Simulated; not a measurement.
Entries from a set of simulations; values are calculated unless marked as measured.

## V2N(OH)2 MXene monolayer in a perpendicular field

The cell holds 7 atoms: 2 H, 2 O, 2 V and 1 N. Cell: a = 2.967 Å, b = 2.967 Å, c = 24.264 Å, α = 90.0°, β = 90.0°, γ = 120.0°. Vacuum lies along c.

```yaml
method: plane-wave DFT, LDA, built-in PAW (and 1 further level or step)
program: unnamed code
settings_of_one_run: cutoff 420 eV, 18×18×1 k-mesh, smearing width 0.02585 eV, 1 layers, stack V2N(OH)2 MXene monolayer, PAW set soft 2
cost: 9 runs, 5.5 min in all on 4 threads of Arm Neoverse V1, shared host (the runs of this entry)
notes: The program’s warnings: xc potential rough in thin density. The first relaxation ran with spin and lost its moment, and the later runs have none; other magnetic states were not tried. The MXene’s terminations sit over the metal atoms of its far layer; the site over carbon or nitrogen, which some compounds prefer, was not run.
gap_without_field: none
work_function_upper_face: 2.66 eV
equivalent_conductor_thickness_atoms_held: 11.7 Å
```

The induced dipole equals that of a perfect conductor 11.73 Å thick, while the outer atoms lie 6.26 Å apart. There is no gap over 0.03 eV, with or without the field.

## 3-layer puckered SnSe (AB) in a perpendicular field

The cell holds 12 atoms: 6 Sn and 6 Se. Its edges and angles: a = 4.311 Å, b = 4.232 Å, c = 32.414 Å, α = 90.0°, β = 90.0°, γ = 90.0°. Regions: layer 1: puckered SnSe, 4 atoms (2 Sn and 2 Se); layer 2: puckered SnSe, 4 atoms (2 Sn and 2 Se); layer 3: puckered SnSe, 4 atoms (2 Sn and 2 Se). Vacuum lies along c.

```xyz
12
Lattice="4.3112 0.0000 0.0000 0.0000 4.2316 0.0000 0.0000 0.0000 32.4141" Properties=species:S:1:pos:R:3
Sn    0.0890    0.0000    9.0000
Se    2.0446    2.1158    9.1821
Se    4.2048    0.0000   11.7126
Sn    2.2670    2.1158   11.9100
Sn    0.1276    2.1158   14.7250
Se    2.0450    0.0000   14.9614
Se    4.2006    2.1158   17.4527
Sn    2.2832    0.0000   17.6891
Sn    0.1114    0.0000   20.5041
Se    2.0492    2.1158   20.7015
Se    4.2002    0.0000   23.2320
Sn    2.2445    2.1158   23.4141
```

```yaml
method: plane-wave DFT, PBE-D3(BJ), built-in PAW (and 1 further level or step)
program: unnamed code
settings_of_one_run: cutoff 420 eV, 10×10×1 k-mesh, Fermi-Dirac occupations, smearing width 0.02585 eV, 3 layers, stack 3-layer puckered SnSe (AB), PAW set soft 2
cost: 12 runs, 66 min in all on 4 threads of Arm Neoverse V1, shared host (the runs of this entry)
notes: The program’s warnings: xc potential rough in thin density. Semilocal functionals give gaps that are too small, and excitons are not included. Spin-orbit coupling is left out, which matters for the bands of elements this heavy.
gap_without_field: 0.649 eV
ionisation_energy_upper_face: 4.28 eV
electron_affinity_upper_face: 3.63 eV
equivalent_conductor_thickness_atoms_held: 16.4 Å
```

The induced dipole equals that of a perfect conductor 16.42 Å thick, while the outer atoms lie 14.41 Å apart; an out-of-plane ε follows only once a thickness t is chosen, by 1 − 1/ε = 16.42 Å / t. The gap goes from 0.65 eV to 0.59 eV at -0.4 V/Å.

[Logs are printed without paths, hosts, clocks, repeated set-up lines and the standing remarks that a program may print on its own settings, such as how far it seeks lower states.]

[Hosts, paths, dates, database ids (printed as entryN), source tags and the programs' standing remarks are cut or masked in the printed files.]

[Maps of the electrostatic potential energy from the program leave out the sawtooth potential of an applied field or a dipole correction, so their vacuum need not be flat; planar profiles and work functions include it.]
